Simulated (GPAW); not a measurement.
# A GW run on GaS (GaSe-type monolayer) in GPAW, with inputs changed

What do changed inputs do to GW on GaS (GaSe-type monolayer)?

Program: GPAW 26.7.0. Level of theory: LDA and many-body steps on it, plane waves. Results are calculated unless marked as measured.

## Step 1: The structure

The cell holds 4 atoms: 2 Ga and 2 S. Its edges and angles: a = 3.550 Å, b = 3.550 Å, c = 15.300 Å, α = 90.0°, β = 90.0°, γ = 120.0°. Vacuum lies along c.

Structure file:

```
Ga S
1.0
     3.54969    0.00000    0.00000
    -1.77484    3.07412    0.00000
     0.00000    0.00000   15.30000
Ga S
2 2
Direct
  0.33333 0.66667 0.57908
  0.33333 0.66667 0.42092
  0.66667 0.33333 0.65060
  0.66667 0.33333 0.34940
```

The structure was relaxed with LDA. The runs that relaxed it are not among those shown.

## Step 2: Base

This step: GPAW 26.7.0; G0W0 on LDA, plane waves, PAW.

G0W0 replaces the xc potential by the self-energy, built once from these orbitals. Only a window of levels is corrected, while the sums run over the empty bands that the input names.

Input file run.py:

```python
import json
import numpy as np
from gpaw.mpi import world
from gpaw.response.g0w0 import G0W0

gw = G0W0('full.gpw',
    filename='gw',
    kpts=[0, 2, 9],
    bands=(7, 11),
    ecut=24,
    nbands=44,
    truncation='2D',
    integrate_gamma='sphere',
    q0_correction=True,
    frequencies={'type': 'nonlinear', 'domega0': 0.15, 'omega2': 15.0},
    eta=0.1,
    nblocksmax=True)
gw.calculate()
res = {mode: {k: v for k, v in r.items() if k != 'sigma_eskwn'}
       for mode, r in gw.all_results.items()}

if world.rank == 0:
    with open('result.json', 'w') as f:
        json.dump(res, f, default=lambda x: x.tolist())
```

Run with:

```sh
$ mpirun -n 16 gpaw python run.py
```

Numbers of over 12 decimals in the logs are rounded to 6 here.

The program printed:

```text
Using integrator: PointIntegrator
NonLinearFrequencyDescriptor(from 0.000 to 34.623 eV, 119 points)
Nonperiodic BCs:  [False False  True]
Using integrator: PointIntegrator
NonLinearFrequencyDescriptor(from 0.000 to 34.623 eV, 119 points)
Nonperiodic BCs:  [False False  True]
Applying analytical 2D correction to W:
    Evaluating Gamma point contribution to W on a 19x19x1 grid
  ___  _ _ _
 |   || | | |
 | | || | | |
 |__ ||_____|
 |___|

BZ k-points: Symmetries present (total): 12

  [... matrices ...]
81 k-points: 9 x 9 x 1 Monkhorst-Pack grid
12 k-points in the irreducible part of the Brillouin zone
       k-points in crystal coordinates                weights
   0:     0.00000000    0.00000000    0.00000000          1/81
   1:     0.11111111    0.00000000    0.00000000          6/81
   2:     0.22222222   -0.11111111    0.00000000          6/81
   3:     0.22222222    0.00000000    0.00000000          6/81
   4:     0.33333333   -0.11111111    0.00000000         12/81
   5:     0.33333333    0.00000000    0.00000000          6/81
   6:     0.33333333    0.33333333    0.00000000          2/81
   7:     0.44444444   -0.22222222    0.00000000          6/81
   8:     0.44444444   -0.11111111    0.00000000         12/81
   9:     0.44444444    0.00000000    0.00000000          6/81
          ...
  11:     0.44444444    0.44444444    0.00000000          6/81

Distributing spins, k-points and bands (1 x 3 x 4) over 4 processes
Number of blocks: 4

Quasi particle states:
k-points (IBZ indices): [0, 2, 9]
Band range: (7, 11)
  [... matrices ...]
Computational parameters:
Plane wave cut-off: 24 eV
Number of bands: 44
Coulomb cutoff: 2D
Broadening: 0.1 eV

fxc modes: GW
Kernel: RPA
Using full-frequency real axis integration
Summing all q:

Calculating screened Coulomb potential
2D Coulomb truncation
NonLinearFrequencyDescriptor(from 0.000 to 34.623 eV, 119 points)
Removing empty qpoint cache files...

Calculating chi0 body with:
    Ground state adapter containing:
    Number of spins: 1
    Number of kpoints: 81
    Number of irreducible kpoints: 12
    Number of completely occupied states: 9
    Number of partially occupied states: 9
    Occupied states memory: 3.337097 M / cpu

    Linear response parametrization:
    q_c: [0.0, 0.0, 0.0]
    Number of frequency points: 119
    Planewave cutoff: 24.0
    Number of bands: 44
    Number of planewaves: 55
    Broadening (eta): 0.1
    comm.size: 16
    kncomm.size: 4
    blockcomm.size: 4

    Memory estimate of potentially large arrays:
        chi0_wGG: 1.373196 M / cpu
Integrating chi0 body.

Symmetries of q_c:
    Direct symmetries (Uq -> q): 12
    Indirect symmetries (TUq -> q): 12
In total 24 allowed symmetries.

  [... matrices ...]
12 groups of equivalent kpoints. 85.185185% reduction.

Integral kind: spectral function
Integrating chi0 head and wings.

Symmetries of q_c:
    Direct symmetries (Uq -> q): 12
    Indirect symmetries (TUq -> q): 12
In total 24 allowed symmetries.

  [... matrices ...]
12 groups of equivalent kpoints. 85.185185% reduction.

Integral kind: spectral function wings

Calculating chi0 body with:
    Ground state adapter containing:
    Number of spins: 1
    Number of kpoints: 81
    Number of irreducible kpoints: 12
    Number of completely occupied states: 9
    Number of partially occupied states: 9
    Occupied states memory: 3.337097 M / cpu

[... the further q-points ...]

Results:
f:      Occupation numbers
eps:     KS-eigenvalues [eV]
vxc:     KS vxc [eV]
exx:     Exact exchange [eV]
sigma:   Self-energies [eV]
dsigma:  Self-energy derivatives
Z:       Renormalization factors
qp:      QP-energies [eV]

k-point 0 (0): (0.000, 0.000, 0.000)                GW
band       f     eps     vxc     exx   sigma  dsigma       Z      qp
                                                                   GW
   7   1.000  -1.994 -16.375 -18.674   2.372  -0.291   0.775  -1.937
   8   1.000  -1.482 -13.927 -16.030   1.933  -0.291   0.775  -1.614
   9   0.000   1.358 -14.815 -10.133  -2.320  -0.244   0.804   3.258
  10   0.000   2.369 -13.956  -8.952  -2.591  -0.246   0.803   4.306

k-point 1 (2): (0.222, -0.111, 0.000)                GW
band       f     eps     vxc     exx   sigma  dsigma       Z      qp
                                                                   GW
   7   1.000  -2.610 -15.753 -18.247   2.473  -0.304   0.767  -2.626
   8   1.000  -1.348 -14.389 -16.448   1.987  -0.282   0.780  -1.405
[...]
k-point 2 (9): (0.444, 0.000, 0.000)                GW
band       f     eps     vxc     exx   sigma  dsigma       Z      qp
                                                                   GW
[...]
8   1.000  -2.452 -13.722 -15.892   2.066  -0.297   0.771  -2.532
   9   0.000   1.146 -12.270  -8.146  -2.344  -0.250   0.800   2.570
  10   0.000   1.507 -14.226  -9.497  -2.283  -0.252   0.799   3.461
```

Wall time 29 s (16 MPI ranks of AMD EPYC 7R43, shared host); peak memory 4.4 GiB.

This step gave:

```
G0W0 gap on the points computed              : 3.975 eV
least direct G0W0 gap on the computed points : 4.872 eV
Z at the valence top                         : 0.7801
Z at the conduction bottom                   : 0.8002
starting gap on the mesh                     : 2.494 eV
k of the valence top                         : 0.2222, -0.1111, 0
k of the conduction bottom                   : 0.4444, 0, 0
```

The gap on the mesh goes from 2.49 eV to 3.97 eV, a correction of +1.48 eV.

## Step 3: Bands and relbands together

Edit run.py of step 2 so:

```diff
@@ -9,4 +9,4 @@
     bands=(7, 11),
-    ecut=24,
-    nbands=44,
+    ecut=32,
+    nbands=68,
     truncation='2D',
@@ -16,3 +16,4 @@
     eta=0.1,
-    nblocksmax=True)
+    nblocksmax=True,
+    relbands=(-1, 1))
 gw.calculate()
```

Run with:

```sh
$ mpirun -n 16 gpaw python run.py
```

The program printed:

```text
Using integrator: PointIntegrator
NonLinearFrequencyDescriptor(from 0.000 to 42.251 eV, 131 points)
Nonperiodic BCs:  [False False  True]
Using integrator: PointIntegrator
NonLinearFrequencyDescriptor(from 0.000 to 42.251 eV, 131 points)
Nonperiodic BCs:  [False False  True]

--- the script ended with ---
ValueError: Use bands or relbands!
```

The job ended after 15 s (16 MPI ranks; peak memory 2.9 GiB).

The run stopped with an error after 15 s.

The program's words: ValueError: Use bands or relbands!

The fault put into this input: bands and relbands together.

## Step 4: The runs together

Times are wall times on 16 MPI ranks of AMD EPYC 7R43, shared host, good to a factor of about two.

```
 run   mesh  bands  screening cutoff (eV)  DFT gap (eV)  gap on the mesh (eV)  direct (eV)  time
base  9×9×1     44                     24         2.494                 3.975        4.872  29 s
```

## Step 5: What came out

| Item | Value |
| --- | --- |
| base | 3.975 eV |
| known limits | not at the basis limit; no spin-orbit coupling |

In words: Bands and cutoff are finite, so the gap is not at the basis limit. The miss can reach some tenths of an eV and take either sign; the mesh is an error of its own. These stock PAW sets were not made for GW; the filled d or f shell of Ga lies in the frozen core, which bears on start and correction. In the G0W0 run levels were corrected at 3 k points alone, so a gap called «on the mesh» is the least over those, and an edge elsewhere would be missed. Mesh or cutoff lie under what a gap needs, so these runs test behaviour and cost; their gaps are not to be quoted. The many-body steps are scalar-relativistic: spin-orbit coupling is not in them.

[Paths, hosts, dates, memory and timing lines, banners, echoed tables and standing remarks are left out of the program output.]

[Logs are printed without paths, hosts, clocks, repeated set-up lines and the standing remarks that a program may print on its own settings, such as how far it seeks lower states.]

[Runs of the session that timed out or met a known fault of the program may be left out.]

[Hosts, paths, dates, database ids (printed as entryN), source tags and the programs' standing remarks are cut or masked in the printed files.]
